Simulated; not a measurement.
**1T-IrS2 monolayer in a perpendicular field**

What dipole does a perpendicular field induce in the 1T-IrS2 monolayer? A positive field points along +c.

Program: an electronic-structure code. Level of theory: plane-wave DFT, PBE-D3(BJ), built-in PAW, in the first sound run; inputs show where later runs differ. Results are calculated unless marked as measured.

## 1. The starting structure

The cell holds 3 atoms: 2 S and 1 Ir. Its edges and angles: a = 3.352 Å, b = 3.352 Å, c = 36.228 Å, α = 90.0°, β = 90.0°, γ = 120.0°. Vacuum lies along c.

## 2. Relaxation

The starting cell is a guess, so the in-plane lattice and the atoms are relaxed first, with the slab cut off from its images along the normal.

input.yaml

```yaml
crystal:
  lattice:
    - [3.351707, 0.0, 0.0]
    - [-1.6758535, 2.902663408, 0.0]
    - [0.0, 0.0, 36.2277552382]
  atoms:
    - { symbol: S, position: [0.6666666667, 0.3333333333, 0.4637328449] }
    - { symbol: Ir, position: [0.0, 0.0, 0.5], spin: 1.0 }
    - { symbol: S, position: [0.3333333333, 0.6666666667, 0.5362671551] }
  periodic: [true, true, false]
magnetization:
  spin_polarized: true
kpoints:
  mp_grid: { grid: [12, 12, 1] }
hamiltonian:
  xc: pbe
  dispersion: d3bj
scf:
  occupations: { method: fermi_dirac, width: 0.05 }
  convergence: { dr2_threshold: 1.0e-09 }
relax:
  f_tol: 0.004
  max_steps: 90
  cell: {}
output:
  write_potential: true
  write_density: true
  volumetric_format: npy
```

Run with:

```console
$ dft run input.yaml --threads 2 --pin off --max-ram 3072MiB --backend cpu --events-out ev --progress --plain --runs-dir out
```

Numbers of over 12 decimals in the logs are rounded to 6 here.

Output:

```text
Warning: relax.cell: scf.convergence.dr2_threshold = 1e-9 eV is looser than the 1.88134716787e-10 eV advised for a relaxation that steers and ends on the stress (1e-10 eV for each atom of the cell: 3, times the square of relax.cell.stress_2d_tol = 0.05 N/m over 12.6 Å (the atoms' height at the walk's start and 5 Å past either face), 3.960e-2 GPa, over a crystal's default 0.05). What an SCF threshold leaves in a stress goes as its square root, and in the free energy as the threshold itself, and one threshold admits the most on a small cell: [figures from the program's tests cut] Set scf.convergence.dr2_threshold to 1.88134716787e-10 eV or tighter. [rest of the remark cut]
Engine: dft, x86_64-unknown-linux-gnu
Pseudopotentials: kind: paw
Pseudopotential: S, paw, valence charge 6, recommended cutoff 420 eV (normal), S.paw
Pseudopotential: Ir, paw, valence charge 17, recommended cutoff 420 eV (normal), Ir.paw
Functional definition: PBE
  parameter kappa = 0.804
  parameter beta = 0.066725
  exchange = pbe_x(kappa = kappa, mu = beta*pi^2/3)
  correlation = pbe_c(beta = beta)
Crystal: 3 atoms, lattice volume = 352.455 Å³
Basis set: ecut = 420 eV, 6961 PW (Γ), exchange–correlation on 48×48×486 points (8 copies of the dense FFT grid, shifted against one another)
Bands: 19, of which v1, the nominal top of the filled ones, is band 15 counted from 1 (14 counted from 0)
Symmetry: 12 space group operations
Space group: P-3m1 (ITA 164), of the structure as read, at distance tolerance 7.1e-5 Å
Magnetic group: BNS 164.85 (UNI 1315), of the structure as read, at distance tolerance 7.1e-5 Å
k-points: 19 of 144
Non-local potential: S, projectors of the file, l = 0: 2, l = 1: 2, l = 2: 2
Non-local potential: Ir, projectors of the file, l = 0: 3, l = 1: 2, l = 2: 2, l = 3: 1
PAW form: soft (Blöchl's): semilocal exchange-correlation on the pseudo side does not see the compensation charge
PAW one-centre angular grid: S, 110 points (default); XC on 64 Gauss nodes
PAW one-centre angular grid: Ir, 590 points (default); XC on 64 Gauss nodes
Initial density: superposition of atomic densities (neutral atoms: chi_scale 0, normalization atom)
Starting moments: Σ|m| = 1 μB on 1 of 3 sites
Initial wavefunctions: pseudopotential atomic-orbital guess
Functional: x = pbe(κ = 0.804, μ = 0.219515), c = pbe(β = 0.066725)
iter 1 solved again at ethr=2.61e-3 eV; its pass at ethr=3.10e-3 eV (dr2=7.58e-1 eV) is discarded
SCF iter   1: F=—  HF=-13740.566689 eV  |F-HF|=—  |Δ(HF+E_count)|=         —  Δρ=1.28e-2 (↑1.28e-2 ↓8.18e-3)  dr2=7.61e-1  dr2_m=3.12e-2  M=0.964 μB ∫|m|=0.966 μB  β_m=0.30  ethr=2.61e-3  ⟨swp⟩=1.0  Hψ=8274  notcnv=0
Mixer restart at iter 1: flushing history
preconditioner: auto → LDOS  [metal: Δε(μ)=0.028 eV  Ē_g=9.643 eV  σ=0.050 eV  W_gap=0.14  n_scr=20 (ndim 8)  ℏωp=9.1 eV  f_vac=0.814  D(μ)=2.93/eV (n_scr^D=14)]
spin=Collinear: LDOS preconditioning applied to the charge; magnetization (m = ρ↑ − ρ↓) channel mixes plain (no charge-response kernel on spin).
SCF iter   2: F=—  HF=-13740.620761 eV  |F-HF|=—  |Δ(HF+E_count)|=   5.41e-2  Δρ=9.20e-3 (↑9.20e-3 ↓5.56e-3)  dr2=4.02e-1  dr2_m=1.94e-2  M=0.958 μB ∫|m|=0.960 μB  β_m=0.61  ethr=2.61e-3  ⟨swp⟩=2.8  Hψ=879  notcnv=0
SCF iter   3: F=—  HF=-13740.704376 eV  |F-HF|=—  |Δ(HF+E_count)|=   8.36e-2  Δρ=1.90e-3 (↑1.90e-3 ↓1.22e-3)  dr2=2.72e-2  dr2_m=5.36e-3  M=0.926 μB ∫|m|=0.930 μB  β_m=0.80  ethr=1.39e-3  ⟨swp⟩=4.7  Hψ=1750  notcnv=0
SCF iter   4: F=—  HF=-13740.734010 eV  |F-HF|=—  |Δ(HF+E_count)|=         —  Δρ=2.28e-3 (↑2.28e-3 ↓1.97e-3)  dr2=2.26e-2  dr2_m=1.24e-2  M=0.677 μB ∫|m|=0.683 μB  β_m=0.80  ethr=9.39e-5  ⟨swp⟩=4.6  Hψ=2161  notcnv=0
SCF iter   5: F=—  HF=-13740.727581 eV  |F-HF|=—  |Δ(HF+E_count)|=   6.43e-3  Δρ=1.01e-3 (↑9.22e-4 ↓1.01e-3)  dr2=5.72e-3  dr2_m=2.24e-3  M=0.629 μB ∫|m|=0.634 μB  β_m=0.89  ethr=7.78e-5  ⟨swp⟩=4.1  Hψ=1766  notcnv=0
SCF iter   6: F=—  HF=-13740.728403 eV  |F-HF|=—  |Δ(HF+E_count)|=   8.22e-4  Δρ=8.24e-4 (↑8.24e-4 ↓5.77e-4)  dr2=4.07e-3  dr2_m=1.12e-3  M=0.549 μB ∫|m|=0.553 μB  β_m=0.85  ethr=1.97e-5  ⟨swp⟩=3.3  Hψ=1878  notcnv=0
SCF iter   7: F=—  HF=-13740.727722 eV  |F-HF|=—  |Δ(HF+E_count)|=   6.80e-4  Δρ=5.25e-4 (↑5.25e-4 ↓4.03e-4)  dr2=1.87e-3  dr2_m=5.23e-4  M=0.502 μB ∫|m|=0.506 μB  β_m=0.93  ethr=1.40e-5  ⟨swp⟩=2.3  Hψ=1086  notcnv=0
SCF iter   8: F=—  HF=-13740.727269 eV  |F-HF|=—  |Δ(HF+E_count)|=   4.53e-4  Δρ=1.84e-4 (↑1.84e-4 ↓1.69e-4)  dr2=9.38e-5  dr2_m=9.20e-5  M=0.442 μB ∫|m|=0.445 μB  β_m=0.92  ethr=6.44e-6  ⟨swp⟩=3.3  Hψ=1654  notcnv=0
SCF iter   9: F=—  HF=-13740.727269 eV  |F-HF|=—  |Δ(HF+E_count)|=   2.81e-7  Δρ=8.95e-5 (↑7.72e-5 ↓8.95e-5)  dr2=1.01e-5  dr2_m=2.10e-5  M=0.408 μB ∫|m|=0.410 μB  β_m=0.96  ethr=3.23e-7  ⟨swp⟩=3.3  Hψ=1784  notcnv=0
SCF iter  10: F=—  HF=-13740.727289 eV  |F-HF|=—  |Δ(HF+E_count)|=   2.00e-5  Δρ=3.68e-5 (↑3.68e-5 ↓2.81e-5)  dr2=2.13e-6  dr2_m=2.78e-6  M=0.376 μB ∫|m|=0.378 μB  β_m=0.92  ethr=3.48e-8  ⟨swp⟩=3.2  Hψ=1715  notcnv=0
SCF iter  11: F=—  HF=-13740.727291 eV  |F-HF|=—  |Δ(HF+E_count)|=   1.37e-6  Δρ=1.50e-5 (↑1.50e-5 ↓1.19e-5)  dr2=5.46e-7  dr2_m=5.06e-7  M=0.367 μB ∫|m|=0.369 μB  β_m=0.93  ethr=7.36e-9  ⟨swp⟩=3.3  Hψ=1670  notcnv=0
SCF iter  12: F=—  HF=-13740.727291 eV  |F-HF|=—  |Δ(HF+E_count)|=   7.73e-7  Δρ=3.90e-6 (↑3.90e-6 ↓3.36e-6)  dr2=8.92e-8  dr2_m=3.38e-8  M=0.360 μB ∫|m|=0.361 μB  β_m=0.95  ethr=1.88e-9  ⟨swp⟩=3.1  Hψ=1593  notcnv=0
SCF iter  13: F=—  HF=-13740.727291 eV  |F-HF|=—  |Δ(HF+E_count)|=   4.34e-8  Δρ=9.62e-7 (↑9.62e-7 ↓6.14e-7)  dr2=4.86e-9  dr2_m=1.31e-9  M=0.357 μB ∫|m|=0.358 μB  β_m=0.90  ethr=3.07e-10  ⟨swp⟩=3.6  Hψ=1741  notcnv=0
SCF iter  14: F=—  HF=-13740.727291 eV  |F-HF|=—  |Δ(HF+E_count)|=   1.32e-8  Δρ=2.23e-7 (↑2.14e-7 ↓2.23e-7)  dr2=4.87e-10  dr2_m=1.13e-10  M=0.357 μB ∫|m|=0.359 μB  β_m=0.90  ethr=1.68e-11  ⟨swp⟩=3.5  Hψ=1750  notcnv=0
SCF iter  15: F=-13740.727291 eV  HF=-13740.727291 eV  |F-HF|=8.40e-10  |Δ(HF+E_count)|=   1.98e-9  Δρ=4.57e-8 (↑4.57e-8 ↓2.99e-8)  dr2=8.68e-12  dr2_m=2.77e-12  M=0.357 μB ∫|m|=0.359 μB  ethr=1.68e-12  ⟨swp⟩=8.1  Hψ=5632  notcnv=0
SCF 1 converged in 15 iterations: F = -13740.727291 eV  dr2 = 8.68e-12
  greatest PAW one-centre occupation: 1.000 electrons in one spin orbital (limit 2), on the Ir atom at site 1 (counted from 0), in its partial waves of l = 0
[...]
the starting moments were not kept: the SCF closed with an absolute magnetisation of 1.0e-5 μB, where they sum to 1 μB in size (1 site). That is at most 0.1 of that sum. Measured as dr2_m measures the in/out step, that magnetisation stands 2.0e-11 eV from none, at or under the dr2_threshold of 1.0e-9 eV: it is no larger than a step whose dr2_m would equal this threshold.
SCF 3 converged in 9 iterations: F = -13740.927487 eV  dr2 = 7.92e-11
relax step   3: F+E_penalty+E_count = -13740.92748734 eV  Δ(F+E_penalty+E_count) = -6.147e-3 eV  max|allowed force component| = 6.992e-2 eV/Å  Δτ_max = 0.0365 Å  P = +0.137 N/m  Ω = 391.697 Å³  energy of the carried Pulay correction = -9.688e-4 eV  fix = [c, alpha, beta]  reactions: c +0.000 N/m  (9 SCF iters, accepted)
[...]
relax step   4: F+E_penalty+E_count = -13740.92796006 eV  Δ(F+E_penalty+E_count) = -4.727e-4 eV  max|allowed force component| = 6.492e-4 eV/Å  Δτ_max = 0.0077 Å  P = -0.007 N/m  Ω = 391.033 Å³  energy of the carried Pulay correction = -9.533e-4 eV  fix = [c, alpha, beta]  reactions: c -0.000 N/m  (7 SCF iters, accepted)
Initial wavefunctions: pseudopotential atomic-orbital guess (no wavefunctions were taken with the density)
iter 1 solved again at ethr=2.73e-7 eV; its pass at ethr=3.10e-3 eV (dr2=7.90e-5 eV) is discarded
SCF iter   1: F=—  HF=-13740.926851 eV  |F-HF|=—  |Δ(HF+E_count)|=         —  Δρ=7.60e-5 (↑7.60e-5 ↓7.60e-5)  dr2=3.60e-6  dr2_m=1.91e-11  M=0.000 μB ∫|m|=0.000 μB  β_m=0.65  ethr=2.73e-7  ⟨swp⟩=5.6  Hψ=9970  notcnv=0
preconditioner: auto → LDOS  [metal: Δε(μ)=0.099 eV  Ē_g=9.161 eV  σ=0.050 eV  W_gap=0.46  n_scr=18 (ndim 8)  ℏωp=8.6 eV  f_vac=0.826  D(μ)=3.39/eV (n_scr^D=14)]
spin=Collinear: LDOS preconditioning applied to the charge; magnetization (m = ρ↑ − ρ↓) channel mixes plain (no charge-response kernel on spin).
SCF iter   2: F=—  HF=-13740.928658 eV  |F-HF|=—  |Δ(HF+E_count)|=   1.81e-3  Δρ=2.66e-5 (↑2.65e-5 ↓2.66e-5)  dr2=6.88e-7  dr2_m=1.17e-11  M=0.000 μB ∫|m|=0.000 μB  β_m=0.63  ethr=1.24e-8  ⟨swp⟩=3.0  Hψ=1593  notcnv=0
SCF iter   3: F=—  HF=-13740.929056 eV  |F-HF|=—  |Δ(HF+E_count)|=   3.98e-4  Δρ=1.86e-6 (↑1.84e-6 ↓1.86e-6)  dr2=3.65e-8  dr2_m=3.66e-12  M=0.000 μB ∫|m|=0.000 μB  β_m=0.73  ethr=2.37e-9  ⟨swp⟩=3.3  Hψ=1513  notcnv=0
SCF iter   4: F=—  HF=-13740.929080 eV  |F-HF|=—  |Δ(HF+E_count)|=   2.41e-5  Δρ=3.49e-7 (↑3.46e-7 ↓3.49e-7)  dr2=9.00e-10  dr2_m=1.08e-12  M=0.000 μB ∫|m|=0.000 μB  β_m=0.79  ethr=1.26e-10  ⟨swp⟩=4.2  Hψ=1930  notcnv=0
iter 5 met the thresholds in force, and the SCF goes on: an eigenvalue changes by 0.22 meV, over its tolerance of 0.05 meV (output.eigenvalues, Limitations)
SCF iter   5: F=-13740.929080 eV  HF=-13740.929080 eV  |F-HF|=2.66e-8  |Δ(HF+E_count)|=   1.01e-7  Δρ=1.03e-7 (↑1.01e-7 ↓1.03e-7)  dr2=1.84e-10  dr2_m=2.04e-13  M=0.000 μB ∫|m|=0.000 μB  β_m=0.72  ethr=3.10e-12  ⟨swp⟩=15.4  Hψ=6950  notcnv=0
iter 6 met the thresholds in force, and the SCF goes on: an eigenvalue changes by 0.24 meV, over its tolerance of 0.05 meV (output.eigenvalues, Limitations)
SCF iter   6: F=-13740.929080 eV  HF=-13740.929080 eV  |F-HF|=5.54e-9  |Δ(HF+E_count)|=   2.11e-8  Δρ=2.70e-8 (↑2.70e-8 ↓2.32e-8)  dr2=5.18e-12  dr2_m=9.57e-14  M=0.000 μB ∫|m|=0.000 μB  β_m=1.00  ethr=1.00e-12  ⟨swp⟩=7.8  Hψ=4794  notcnv=0
Mixer restart at iter 6: flushing history
SCF iter   7: F=-13740.929080 eV  HF=-13740.929080 eV  |F-HF|=8.55e-11  |Δ(HF+E_count)|=   5.58e-9  Δρ=5.96e-8 (↑5.73e-8 ↓5.96e-8)  dr2=1.15e-10  dr2_m=2.39e-14  M=0.000 μB ∫|m|=0.000 μB  ethr=1.00e-12  ⟨swp⟩=7.9  Hψ=4489  notcnv=0
the starting moments were not kept: the SCF closed with an absolute magnetisation of 6.4e-7 μB, where they sum to 1 μB in size (1 site). That is at most 0.1 of that sum. Measured as dr2_m measures the in/out step, that magnetisation stands 7.3e-14 eV from none, at or under the dr2_threshold of 1.0e-9 eV: it is no larger than a step whose dr2_m would equal this threshold.
SCF 5 converged in 7 iterations: F = -13740.929080 eV  dr2 = 1.15e-10
relax step   5: F+E_penalty+E_count = -13740.92908026 eV  Δ(F+E_penalty+E_count) = -1.120e-3 eV  max|allowed force component| = 1.139e-3 eV/Å  Δτ_max = 0.0000 Å  P = +0.010 N/m  Ω = 391.033 Å³  fix = [c, alpha, beta]  reactions: c +0.000 N/m  stress off target by 9.54e-3 N/m on what of the cell is left free  SCF on the basis re-selected at this cell (its energy is not comparable with the rows above)  (7 SCF iters)
basis re-selected at this cell: Δ(F+E_penalty+E_count) = -1.120e-3 eV, ΔP = +0.016 N/m vs the last step (what re-selecting the basis moved, of the pressure what is left beyond the Pulay correction that the steps carried, after the strain that the cell walked since its last selection, with what the two solves' SCF thresholds leave and, on support functions, any second-order correction that the steps lacked; it is no m [...]
SCF converged after 7 iterations
an eigenvalue changed by more than its tolerance at an iteration that met the thresholds in force, so the SCF went on 2 times, its first undamped step at iteration 6: the last check found none over its tolerance
Magnetization: 0.0000 μB (14.5000 up, 14.5000 down)
Absolute magnetization: 0.0000 μB (∫|ρ↑−ρ↓|, with the PAW one-centre terms)
Spin contamination: 0.0000 ħ² per cell (⟨S²⟩ above its minimum at these occupations)
Per-site moments (μB) at R_I (Å): [(9.940395235403643e-8, 0.977634), (2.9407882470080427e-7, 0.977634), (9.940395234390471e-8, 0.977634)]
Free energy (F): -13740.929080 eV
Harris-Foulkes:  -13740.929080 eV  (|F-HF|=8.55e-11)
Internal energy: -13740.900579 eV  (E = F + TS)
E sigma→0 (E₀):  -13740.914830 eV
Entropy (-TS):   -0.028501 eV (-9.500 meV/atom)
Fermi energy:    -5.806119 eV
--- Per-component energies (eV) ---
  E_band       = -750.614945
  E_kinetic    = 836.264059
  E_local      = -58323.234565  (includes V_loc(G=0)·N_el)
  E_nonlocal   = 130.039156
  E_hartree    = 28660.968619
  E_xc         = -461.199866
  E_vxc        = -473.628748  (∫ρ·V_xc dr)
  E_paw        = -10424.105308  (= ΣΔE_a)
  E_vpaw       = -241.991028  (= ΣTr[D̂ρ^β])
  E_aug_tail   = 0.000067  (compensation charges beyond the density's cutoff)
  E_ewald      = 25841.159979
  E_disp       = -0.792720  (pairwise vdW)
  E_smearing   = -0.028501  (= −TS)
  E_closure    = -0.000000  (closes the sum)
  Σ components = -13740.929080   (vs F -13740.929080, Δ=0.00e0)
--- Forces (eV/Å), atoms counted from 1 ---
  atom   1  S      0.00000000     0.00000000     0.00113878
  atom   2  Ir     0.00000000     0.00000000     0.00000000
  atom   3  S     -0.00000000    -0.00000000    -0.00113878
  max |Σ_I F_I| component: 2.17e-19 eV/Å
--- 2D stress c σ (N/m, compression-positive) ---
        0.009537      -0.000000      -0.000000
       -0.000000       0.009537       0.000000
       -0.000000       0.000000       0.000000
  P = ½ c Tr σ = 0.0095 N/m
--- Band table (eV; the first three rows and the last of 38) ---
  k-point 0 ↑: bands = [... 11 lower, -6.9321, -6.4255, -6.4255, -6.1396, -2.0989, -2.0989, -0.7402, -0.5106]
  k-point 1 ↑: bands = [... 11 lower, -6.9019, -6.7639, -6.2758, -5.7505, -2.5781, -2.2382, -0.5627, -0.3523]
  k-point 2 ↑: bands = [... 11 lower, -7.2744, -6.4549, -6.0490, -5.5158, -3.3354, -2.4986, -0.1304, 0.0093]
  k-point 18 ↓: bands = [... 11 lower, -8.4180, -7.6854, -6.0051, -6.0051, -3.1785, -3.1785, 1.2759, 2.9461]
  the weakly bound empty levels are not read free of the cell's end (no_gap_told)
--- Relaxed structure (4 steps of the walk, 4 accepted, 1 SCFs on fresh bases) ---
  F+E_penalty+E_count = -13740.92908026 eV   max|allowed force component| = 1.139e-3 eV/Å   (the final SCF, on the basis selected at the relaxed cell)
  cell:  # Å, volume = 391.0335 Å³
    - [3.530376, 0.0, 0]
    - [-1.765188, 3.057395, 0]
    - [0, 0, 36.2277552382]
  atoms:
    - { symbol: S, position: [0.666667, 0.333333, 0.466619] }
    - { symbol: Ir, position: [0, 0, 0.5] }
    - { symbol: S, position: [0.333333, 0.666667, 0.533381] }
```

The job ended after 54 s (2 threads of AMD EPYC 7B13 (Zen 3), shared host; peak memory 0.77 GiB; 89 s of CPU time).

Relaxation path:

```
step  energy less that of the first step (eV)  largest force component (eV/Å)  volume (Å³)
   1                                   0.0000                          0.2313       352.46
   2                                  -0.1940                          0.1113       384.22
   3                                  -0.2002                          0.0699       391.70
   4                                  -0.2007                          0.0006       391.03
  5*                                  -0.2018                          0.0011       391.03
```

Relaxation steps marked * repeat the geometry before them on a plane-wave basis chosen anew for their cell, so energy and pressure can jump there.

Forces are held to the 12 operations that the run works with; a distortion that breaks them can't arise in this run.

```
cell as run  before  after  change
      a (Å)   3.352  3.530  +5.3 %
      b (Å)   3.352  3.530  +5.3 %
```

The atoms that moved most (Å, along periodic axes as changes of fractional coordinates times the final cell, across vacuum about the mean position):

```
atom     dx     dy      dz  length
  S1  0.000  0.000   0.105   0.105
  S3  0.000  0.000  -0.105   0.105
```

Final coordinates:

```xyz
3
Lattice="3.5304 0.0000 0.0000 -1.7652 3.0574 0.0000 0.0000 0.0000 36.2278" Properties=species:S:1:pos:R:3
S     1.7652    1.0191   16.9045
Ir    0.0000    0.0000   18.1139
S     0.0000    2.0383   19.3232
```

Numbers from this step:

- energy at zero smearing: -13740.9148 eV

The lattice constant a goes from 3.352 to 3.530 Å.

(Part 1 of 3 ends here.)

[Logs are printed without paths, hosts, clocks, repeated set-up lines and the standing remarks that a program may print on its own settings, such as how far it seeks lower states.]

[Hosts, paths, dates, database ids (printed as entryN), source tags and the programs' standing remarks are cut or masked in the printed files.]

[Maps of the electrostatic potential energy from the program leave out the sawtooth potential of an applied field or a dipole correction, so their vacuum need not be flat; planar profiles and work functions include it.]
